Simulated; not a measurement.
## The alpha-Al2Se3 ferroelectric layer monolayer under a gate

How does the alpha-Al2Se3 ferroelectric layer monolayer take up charge from its gate?

Calculated with an electronic-structure code; plane-wave DFT, PBE-D3(BJ), built-in PAW, in the first sound run; inputs show where later runs differ.

### 1. Set-up

The cell holds 5 atoms: 3 Se and 2 Al. Cell: a = 3.790 Å, b = 3.790 Å, c = 44.212 Å, α = 90.0°, β = 90.0°, γ = 120.0°. Vacuum lies along c.

### 2. Relaxation

The starting cell is a guess, so the in-plane lattice and the atoms are relaxed first, with the slab cut off from its images along the normal.

Contents of input.yaml:

```yaml
crystal:
  lattice:
    - [3.79, 0.0, 0.0]
    - [-1.895, 3.2822362803, 0.0]
    - [0.0, 0.0, 44.2121184616]
  atoms:
    - { symbol: Se, position: [0.0, 0.0, 0.4252227818] }
    - { symbol: Al, position: [0.3333333333, 0.6666666667, 0.453947641] }
    - { symbol: Se, position: [0.3333333333, 0.6666666667, 0.5084575826] }
    - { symbol: Al, position: [0.6666666667, 0.3333333333, 0.5465044269] }
    - { symbol: Se, position: [0.0, 0.0, 0.5747772182] }
  periodic: [true, true, false]
kpoints:
  mp_grid: { grid: [12, 12, 1] }
hamiltonian:
  xc: pbe
  dispersion: d3bj
scf:
  occupations: { method: fermi_dirac, width: 0.05 }
  convergence: { dr2_threshold: 1.0e-09 }
relax:
  f_tol: 0.004
  max_steps: 90
  cell: {}
output:
  write_potential: true
  write_density: true
  volumetric_format: npy
```

Command:

```bash
> dft run input.yaml --threads 4 --pin off --max-ram 16384MiB --backend cpu --events-out ev --progress --plain --runs-dir out
```

Numbers of over 12 decimals in the logs are rounded to 6 here.

The program printed:

```text
Warning: relax.cell: scf.convergence.dr2_threshold = 1e-9 eV is looser than the 1.81184051026e-10 eV advised for a relaxation that steers and ends on the stress (1e-10 eV for each atom of the cell: 5, times the square of relax.cell.stress_2d_tol = 0.05 N/m over 16.6 Å (the atoms' height at the walk's start and 5 Å past either face), 3.010e-2 GPa, over a crystal's default 0.05). What an SCF threshold leaves in a stress goes as its square root, and in the free energy as the threshold itself, and one threshold admits the most on a small cell: [figures from the program's tests cut] Set scf.convergence.dr2_threshold to 1.81184051026e-10 eV or tighter. [rest of the remark cut]
Engine: dft, x86_64-unknown-linux-gnu
Pseudopotentials: kind: paw
Pseudopotential: Se, paw, valence charge 16, recommended cutoff 420 eV (normal), Se.paw
Pseudopotential: Al, paw, valence charge 3, recommended cutoff 420 eV (normal), Al.paw
Functional definition: PBE
  parameter kappa = 0.804
  parameter beta = 0.066725
  exchange = pbe_x(kappa = kappa, mu = beta*pi^2/3)
  correlation = pbe_c(beta = beta)
Crystal: 5 atoms, lattice volume = 549.984 Å³
Basis set: ecut = 420 eV, 10755 PW (Γ), exchange–correlation on 54×54×600 points (8 copies of the dense FFT grid, shifted against one another)
Bands: 33, of which v1, the nominal top of the filled ones, is band 27 counted from 1 (26 counted from 0)
Symmetry: 6 space group operations
Space group: P3m1 (ITA 156), of the structure as read, at distance tolerance 8.2e-5 Å
k-points: 19 of 144 (time reversal used)
Non-local potential: Se, projectors of the file, l = 0: 2, l = 1: 2, l = 2: 3, l = 3: 1
Non-local potential: Al, projectors of the file, l = 0: 2, l = 1: 2, l = 2: 1
PAW form: soft (Blöchl's): semilocal exchange-correlation on the pseudo side does not see the compensation charge
PAW one-centre angular grid: Se, 590 points (default); XC on 64 Gauss nodes
PAW one-centre angular grid: Al, 110 points (default); XC on 64 Gauss nodes
Initial density: superposition of atomic densities (neutral atoms: chi_scale 0, normalization atom), corrected by the library's trained network
Initial wavefunctions: pseudopotential atomic-orbital guess
Functional: x = pbe(κ = 0.804, μ = 0.219515), c = pbe(β = 0.066725)
SCF iter   1: F=—  HF=-17487.480312 eV  |F-HF|=—  |Δ(HF+E_count)|=         —  Δρ=1.43e-3  dr2=3.06e-1  ethr=1.77e-3  ⟨swp⟩=13.7  Hψ=3976  notcnv=0
preconditioner: auto → Resta (q_TF=auto, 1.853 Å⁻¹)  ε∞=1.7  [insulator: Δε(μ)=1.759 eV  Ē_g=9.312 eV  σ=0.050 eV  W_gap=1.00  n_scr=26 (ndim 8)  ℏωp=7.8 eV  f_vac=0.765  D(μ)=0.00/eV (n_scr^D=0)  ε∞_Penn≈1.7  vacuum switching on, ρ_ref=6.3e-3 e/Å³]
SCF iter   2: F=—  HF=-17487.572637 eV  |F-HF|=—  |Δ(HF+E_count)|=   9.23e-2  Δρ=3.62e-3  dr2=1.50e0  ethr=5.67e-4  ⟨swp⟩=4.2  Hψ=1183  notcnv=0  defer=25  recentre
SCF iter   3: F=—  HF=-17487.447220 eV  |F-HF|=—  |Δ(HF+E_count)|=   1.25e-1  Δρ=3.93e-4  dr2=8.59e-3  ethr=5.67e-4  ⟨swp⟩=3.9  Hψ=1148  notcnv=0  defer=15
SCF iter   4: F=—  HF=-17487.445525 eV  |F-HF|=—  |Δ(HF+E_count)|=   1.70e-3  Δρ=2.31e-4  dr2=1.13e-3  ethr=1.59e-5  ⟨swp⟩=2.8  Hψ=1098  notcnv=0  defer=20
SCF iter   5: F=—  HF=-17487.445613 eV  |F-HF|=—  |Δ(HF+E_count)|=   8.87e-5  Δρ=8.94e-5  dr2=3.00e-4  ethr=2.09e-6  ⟨swp⟩=2.2  Hψ=832  notcnv=0  defer=20
SCF iter   6: F=—  HF=-17487.445603 eV  |F-HF|=—  |Δ(HF+E_count)|=   1.03e-5  Δρ=3.55e-5  dr2=2.92e-5  ethr=5.56e-7  ⟨swp⟩=2.0  Hψ=820  notcnv=0  defer=20
SCF iter   7: F=—  HF=-17487.445650 eV  |F-HF|=—  |Δ(HF+E_count)|=   4.67e-5  Δρ=1.29e-5  dr2=2.17e-6  ethr=5.41e-8  ⟨swp⟩=2.8  Hψ=908  notcnv=0  defer=20
SCF iter   8: F=—  HF=-17487.445635 eV  |F-HF|=—  |Δ(HF+E_count)|=   1.51e-5  Δρ=4.91e-6  dr2=1.37e-7  ethr=4.02e-9  ⟨swp⟩=2.8  Hψ=905  notcnv=0  defer=20
SCF iter   9: F=—  HF=-17487.445635 eV  |F-HF|=—  |Δ(HF+E_count)|=   2.84e-7  Δρ=1.12e-6  dr2=2.59e-8  ethr=2.53e-10  ⟨swp⟩=2.9  Hψ=967  notcnv=0  defer=20
SCF iter  10: F=—  HF=-17487.445635 eV  |F-HF|=—  |Δ(HF+E_count)|=   1.23e-9  Δρ=3.93e-7  dr2=1.49e-9  ethr=4.79e-11  ⟨swp⟩=3.0  Hψ=937  notcnv=0  defer=20
SCF iter  11: F=-17487.445635 eV  HF=-17487.445635 eV  |F-HF|=2.27e-9  |Δ(HF+E_count)|=   6.76e-9  Δρ=1.27e-7  dr2=1.05e-10  ethr=1.85e-12  ⟨swp⟩=10.6  Hψ=3876  notcnv=0
SCF 1 converged in 11 iterations: F = -17487.445635 eV  dr2 = 1.05e-10
  greatest PAW one-centre occupation: 1.000 electrons in one spin orbital (limit 2), on the Se atom at site 2 (counted from 0), in its partial waves of l = 2
relax step   1: F+E_penalty+E_count = -17487.44563481 eV  Δ(F+E_penalty+E_count) = +0.000e0 eV  max|allowed force component| = 1.137e0 eV/Å  Δτ_max = 0.0000 Å  P = -3.246 N/m  Ω = 549.984 Å³  fix = [c, alpha, beta]  reactions: c +0.000 N/m  (11 SCF iters, accepted)
Crystal: 5 atoms, lattice volume = 545.090 Å³
Basis set: ecut = 420 eV, 10707 PW (Γ), exchange–correlation on 54×54×600 points (8 copies of the dense FFT grid, shifted against one another)
Initial density: handed on by an earlier stage of this run
Initial wavefunctions: those handed on with the density
iter 1 solved again at ethr=2.62e-4 eV; its pass at ethr=3.10e-3 eV (dr2=1.41e-1 eV) is discarded
SCF iter   1: F=—  HF=-17487.662230 eV  |F-HF|=—  |Δ(HF+E_count)|=         —  Δρ=3.44e-3  dr2=1.45e-1  ethr=2.62e-4  ⟨swp⟩=2.4  Hψ=4264  notcnv=0
preconditioner: auto → Resta (q_TF=auto, 1.856 Å⁻¹)  ε∞=1.7  [insulator: Δε(μ)=1.781 eV  Ē_g=9.529 eV  σ=0.050 eV  W_gap=1.00  n_scr=26 (ndim 8)  ℏωp=7.8 eV  f_vac=0.773  D(μ)=0.00/eV (n_scr^D=0)  ε∞_Penn≈1.7  vacuum switching on, ρ_ref=6.6e-3 e/Å³]
SCF iter   2: F=—  HF=-17487.668630 eV  |F-HF|=—  |Δ(HF+E_count)|=   6.40e-3  Δρ=2.24e-3  dr2=2.94e-1  ethr=2.62e-4  ⟨swp⟩=4.8  Hψ=1758  notcnv=0  defer=22
SCF iter   3: F=—  HF=-17487.644726 eV  |F-HF|=—  |Δ(HF+E_count)|=   2.39e-2  Δρ=1.50e-3  dr2=4.62e-2  ethr=2.62e-4  ⟨swp⟩=4.5  Hψ=1108  notcnv=0  defer=24
SCF iter   4: F=—  HF=-17487.639745 eV  |F-HF|=—  |Δ(HF+E_count)|=   4.98e-3  Δρ=7.50e-4  dr2=4.28e-3  ethr=8.56e-5  ⟨swp⟩=2.8  Hψ=1047  notcnv=0  defer=23
SCF iter   5: F=—  HF=-17487.639421 eV  |F-HF|=—  |Δ(HF+E_count)|=   3.24e-4  Δρ=2.05e-4  dr2=2.08e-4  ethr=7.94e-6  ⟨swp⟩=2.5  Hψ=859  notcnv=0  defer=23
SCF iter   6: F=—  HF=-17487.639458 eV  |F-HF|=—  |Δ(HF+E_count)|=   3.70e-5  Δρ=7.29e-5  dr2=4.74e-5  ethr=3.86e-7  ⟨swp⟩=2.9  Hψ=955  notcnv=0  defer=23
SCF iter   7: F=—  HF=-17487.639562 eV  |F-HF|=—  |Δ(HF+E_count)|=   1.04e-4  Δρ=1.85e-5  dr2=2.37e-6  ethr=8.78e-8  ⟨swp⟩=3.0  Hψ=950  notcnv=0  defer=23
[...]
SCF iter   1: F=—  HF=-17487.655914 eV  |F-HF|=—  |Δ(HF+E_count)|=         —  Δρ=6.20e-4  dr2=4.10e-3  ethr=7.24e-6  ⟨swp⟩=3.1  Hψ=4129  notcnv=0
preconditioner: auto → Resta (q_TF=auto, 1.860 Å⁻¹)  ε∞=1.7  [insulator: Δε(μ)=1.569 eV  Ē_g=9.566 eV  σ=0.050 eV  W_gap=1.00  n_scr=26 (ndim 8)  ℏωp=7.8 eV  f_vac=0.772  D(μ)=0.00/eV (n_scr^D=0)  ε∞_Penn≈1.7  vacuum switching on, ρ_ref=6.6e-3 e/Å³]
SCF iter   2: F=—  HF=-17487.655510 eV  |F-HF|=—  |Δ(HF+E_count)|=   4.04e-4  Δρ=3.11e-4  dr2=4.33e-3  ethr=7.24e-6  ⟨swp⟩=2.9  Hψ=971  notcnv=0
SCF iter   3: F=—  HF=-17487.655301 eV  |F-HF|=—  |Δ(HF+E_count)|=   2.09e-4  Δρ=2.68e-4  dr2=2.63e-3  ethr=7.24e-6  ⟨swp⟩=3.4  Hψ=977  notcnv=0
SCF iter   4: F=—  HF=-17487.655063 eV  |F-HF|=—  |Δ(HF+E_count)|=   2.39e-4  Δρ=1.40e-4  dr2=2.44e-4  ethr=4.87e-6  ⟨swp⟩=1.7  Hψ=718  notcnv=0
SCF iter   5: F=—  HF=-17487.655038 eV  |F-HF|=—  |Δ(HF+E_count)|=   2.49e-5  Δρ=4.42e-5  dr2=1.61e-5  ethr=4.51e-7  ⟨swp⟩=2.7  Hψ=907  notcnv=0
SCF iter   6: F=—  HF=-17487.655146 eV  |F-HF|=—  |Δ(HF+E_count)|=   1.08e-4  Δρ=1.83e-5  dr2=2.01e-6  ethr=2.99e-8  ⟨swp⟩=2.9  Hψ=909  notcnv=0
SCF iter   7: F=—  HF=-17487.655130 eV  |F-HF|=—  |Δ(HF+E_count)|=   1.60e-5  Δρ=4.60e-6  dr2=9.01e-8  ethr=3.71e-9  ⟨swp⟩=2.9  Hψ=930  notcnv=0
SCF iter   8: F=—  HF=-17487.655130 eV  |F-HF|=—  |Δ(HF+E_count)|=   9.32e-8  Δρ=1.31e-6  dr2=8.04e-9  ethr=1.67e-10  ⟨swp⟩=3.1  Hψ=1000  notcnv=0
SCF iter   9: F=-17487.655130 eV  HF=-17487.655130 eV  |F-HF|=7.79e-10  |Δ(HF+E_count)|=   1.08e-8  Δρ=2.72e-7  dr2=4.36e-10  ethr=1.85e-12  ⟨swp⟩=9.2  Hψ=4524  notcnv=0
SCF 3 converged in 9 iterations: F = -17487.655130 eV  dr2 = 4.36e-10
relax step   3: F+E_penalty+E_count = -17487.65512982 eV  Δ(F+E_penalty+E_count) = -1.558e-2 eV  max|allowed force component| = 1.531e-1 eV/Å  Δτ_max = 0.0253 Å  P = -0.146 N/m  Ω = 538.154 Å³  energy of the carried Pulay correction = +3.229e-4 eV  fix = [c, alpha, beta]  reactions: c -0.000 N/m  (9 SCF iters, accepted)
[...]
relax step   4: F+E_penalty+E_count = -17487.65634121 eV  Δ(F+E_penalty+E_count) = -1.211e-3 eV  max|allowed force component| = 1.590e-2 eV/Å  Δτ_max = 0.0079 Å  P = -0.012 N/m  Ω = 536.441 Å³  energy of the carried Pulay correction = +3.702e-4 eV  fix = [c, alpha, beta]  reactions: c -0.000 N/m  (8 SCF iters, accepted)
[...]
relax step   5: F+E_penalty+E_count = -17487.65639253 eV  Δ(F+E_penalty+E_count) = -5.132e-5 eV  max|allowed force component| = 2.655e-3 eV/Å  Δτ_max = 0.0031 Å  P = -0.009 N/m  Ω = 536.254 Å³  energy of the carried Pulay correction = +3.754e-4 eV  fix = [c, alpha, beta]  reactions: c -0.000 N/m  (7 SCF iters, accepted)
Initial wavefunctions: pseudopotential atomic-orbital guess (no wavefunctions were taken with the density)
iter 1 solved again at ethr=1.03e-6 eV; its pass at ethr=3.10e-3 eV (dr2=5.58e-4 eV) is discarded
SCF iter   1: F=—  HF=-17487.655965 eV  |F-HF|=—  |Δ(HF+E_count)|=         —  Δρ=6.71e-6  dr2=8.54e-8  ethr=1.03e-6  ⟨swp⟩=5.1  Hψ=6134  notcnv=0
eigensolver tolerance schedule: the retry pair's looser diagonalisation over-reported the residual by 6530.10 of it (diagonalisation noise at an unbounded share of the residual, at the tolerance the schedule requests for it); recorded, not acted on — ethr = c·dr2/N_el stays at c = 1.0e-1
preconditioner: auto → Resta (q_TF=auto, 1.861 Å⁻¹)  ε∞=1.7  [insulator: Δε(μ)=1.633 eV  Ē_g=9.583 eV  σ=0.050 eV  W_gap=1.00  n_scr=26 (ndim 8)  ℏωp=7.9 eV  f_vac=0.772  D(μ)=0.00/eV (n_scr^D=0)  ε∞_Penn≈1.7  vacuum switching on, ρ_ref=6.7e-3 e/Å³]
SCF iter   2: F=—  HF=-17487.656046 eV  |F-HF|=—  |Δ(HF+E_count)|=   8.09e-5  Δρ=3.65e-6  dr2=1.48e-7  ethr=1.58e-10  ⟨swp⟩=5.1  Hψ=2083  notcnv=0
SCF iter   3: F=—  HF=-17487.656046 eV  |F-HF|=—  |Δ(HF+E_count)|=   5.13e-8  Δρ=2.46e-6  dr2=2.06e-7  ethr=1.58e-10  ⟨swp⟩=2.5  Hψ=809  notcnv=0
SCF iter   4: F=—  HF=-17487.656046 eV  |F-HF|=—  |Δ(HF+E_count)|=   2.99e-9  Δρ=1.32e-6  dr2=1.24e-8  ethr=1.58e-10  ⟨swp⟩=2.8  Hψ=805  notcnv=0
SCF iter   5: F=-17487.656046 eV  HF=-17487.656046 eV  |F-HF|=1.87e-9  |Δ(HF+E_count)|=   8.02e-9  Δρ=5.67e-7  dr2=6.46e-10  ethr=1.85e-12  ⟨swp⟩=15.1  Hψ=5130  notcnv=0
SCF 6 converged in 5 iterations: F = -17487.656046 eV  dr2 = 6.46e-10
relax step   6: F+E_penalty+E_count = -17487.65604609 eV  Δ(F+E_penalty+E_count) = +3.464e-4 eV  max|allowed force component| = 2.662e-3 eV/Å  Δτ_max = 0.0000 Å  P = -0.012 N/m  Ω = 536.254 Å³  fix = [c, alpha, beta]  reactions: c -0.000 N/m  stress off target by 1.22e-2 N/m on what of the cell is left free  SCF on the basis re-selected at this cell (its energy is not comparable with the rows above)  (5 SCF iters)
basis re-selected at this cell: Δ(F+E_penalty+E_count) = +3.464e-4 eV, ΔP = -0.003 N/m vs the last step (what re-selecting the basis moved, of the pressure what is left beyond the Pulay correction that the steps carried, after the strain that the cell walked since its last selection, with what the two solves' SCF thresholds leave and, on support functions, any second-order correction that the steps lacked; it is no m [...]
SCF converged after 5 iterations
Free energy (F): -17487.656046 eV
Harris-Foulkes:  -17487.656046 eV  (|F-HF|=1.87e-9)
Internal energy: -17487.656046 eV  (E = F + TS)
E sigma→0 (E₀):  -17487.656046 eV
Entropy (-TS):   -0.000000 eV (-0.000 meV/atom)
Fermi energy:    -4.686951 eV
--- Per-component energies (eV) ---
  E_band       = -1836.954903
  E_kinetic    = 404.666288
  E_local      = -184751.444888  (includes V_loc(G=0)·N_el)
  E_nonlocal   = -1768.833113
  E_hartree    = 91990.639483
  E_xc         = -393.634004
  E_vxc        = -354.504408  (∫ρ·V_xc dr)
  E_paw        = -6667.217496  (= ΣΔE_a)
  E_vpaw       = 651.885085  (= ΣTr[D̂ρ^β])
  E_aug_tail   = -0.001780  (compensation charges beyond the density's cutoff)
  E_ewald      = 83699.491703
  E_disp       = -1.322240  (pairwise vdW)
  E_smearing   = -0.000000  (= −TS)
  E_closure    = 0.000000  (closes the sum)
  Σ components = -17487.656046   (vs F -17487.656046, Δ=0.00e0)
--- Forces (eV/Å), atoms counted from 1 ---
  atom   1  Se     0.00000000    -0.00000000     0.00044851
  atom   2  Al    -0.00000000     0.00000000    -0.00266314
  atom   3  Se     0.00000000    -0.00000000     0.00129317
  atom   4  Al     0.00000000    -0.00000000     0.00141696
  atom   5  Se    -0.00000000     0.00000000    -0.00050279
  max |Σ_I F_I| component: 7.29e-6 eV/Å
--- 2D stress c σ (N/m, compression-positive) ---
       -0.012229       0.000000      -0.000000
        0.000000      -0.012229      -0.000000
       -0.000000      -0.000000      -0.000000
  P = ½ c Tr σ = -0.0122 N/m
--- Band table (eV; the first three rows and the last of 19) ---
  k-point 0: bands = [... 23 lower, -6.0080, -6.0080, -5.5740, -5.5740, -3.6866, -2.3992, -1.5063, -1.2797, ... 2 higher]
  k-point 1: bands = [... 23 lower, -6.3852, -6.2054, -5.9155, -5.5276, -3.2695, -2.0409, -1.5498, -1.0688, ... 2 higher]
  k-point 2: bands = [... 23 lower, -6.7670, -6.5773, -6.3545, -5.5506, -2.8107, -2.0628, -1.5809, -0.8438, ... 2 higher]
  k-point 18: bands = [... 23 lower, -8.3653, -8.1979, -7.5304, -5.9594, -3.4106, -2.3187, -0.7860, -0.7524, ... 2 higher]
  the weakly bound empty levels are not read free of the cell's end (no_gap_told)
--- Relaxed structure (5 steps of the walk, 5 accepted, 1 SCFs on fresh bases) ---
  F+E_penalty+E_count = -17487.65604609 eV   max|allowed force component| = 2.662e-3 eV/Å   (the final SCF, on the basis selected at the relaxed cell)
  cell:  # Å, volume = 536.2539 Å³
    - [3.742392, -3.523713103083826e-18, 0]
    - [-1.871196, 3.241006, 0]
    - [0, 0, 44.2121184616]
  atoms:
    - { symbol: Se, position: [-1.4802973661453342e-17, -3.3306690739077814e-17, 0.429973] }
    - { symbol: Al, position: [0.333333, 0.666667, 0.455801] }
    - { symbol: Se, position: [0.333333, 0.666667, 0.508088] }
    - { symbol: Al, position: [0.666667, 0.333333, 0.543603] }
    - { symbol: Se, position: [-1.4802973661453342e-17, -3.3306690739077814e-17, 0.571445] }
```

Run time: 25 s. Hardware: 4 threads of Intel Xeon Platinum 8559C (Emerald Rapids), shared host; peak memory 1 GiB.

Step by step:

```csv
step,energy less that of the first step (eV),largest force component (eV/Å),volume (Å³)
1,0.0000,1.1365,549.98
2,-0.1939,0.4053,545.09
3,-0.2095,0.1531,538.15
4,-0.2107,0.0159,536.44
5,-0.2108,0.0027,536.25
6*,-0.2104,0.0027,536.25
```

Relaxation steps marked * repeat the geometry before them on a plane-wave basis chosen anew for their cell, so energy and pressure can jump there.

Forces are held to the 6 operations that the run works with; a distortion that breaks them can't arise in this run.

```csv
cell as run,before,after,change
a (Å),3.790,3.742,-1.3 %
b (Å),3.790,3.742,-1.3 %
```

The atoms that moved most (Å, along periodic axes as changes of fractional coordinates times the final cell, across vacuum about the mean position):

```csv
atom,dx,dy,dz,length
Se1,0.000,0.000,0.210,0.210
Se5,0.000,0.000,-0.147,0.147
Al4,0.000,0.000,-0.128,0.128
Al2,0.000,0.000,0.082,0.082
Se3,0.000,0.000,-0.016,0.016
```

The relaxed structure:

```xyz
5
Lattice="3.7424 0.0000 0.0000 -1.8712 3.2410 0.0000 0.0000 0.0000 44.2121" Properties=species:S:1:pos:R:3
Se    0.0000    0.0000   19.0100
Al    0.0000    2.1607   20.1519
Se    0.0000    2.1607   22.4637
Al    1.8712    1.0803   24.0338
Se    0.0000    0.0000   25.2648
```

The lattice constant a goes from 3.790 to 3.742 Å.

(Part 1 of 3 ends here.)

[Logs are printed without paths, hosts, clocks, repeated set-up lines and the standing remarks that a program may print on its own settings, such as how far it seeks lower states.]

[Hosts, paths, dates, database ids (printed as entryN), source tags and the programs' standing remarks are cut or masked in the printed files.]

[Maps of the electrostatic potential energy from the program leave out the sawtooth potential of an applied field or a dipole correction, so their vacuum need not be flat; planar profiles and work functions include it.]
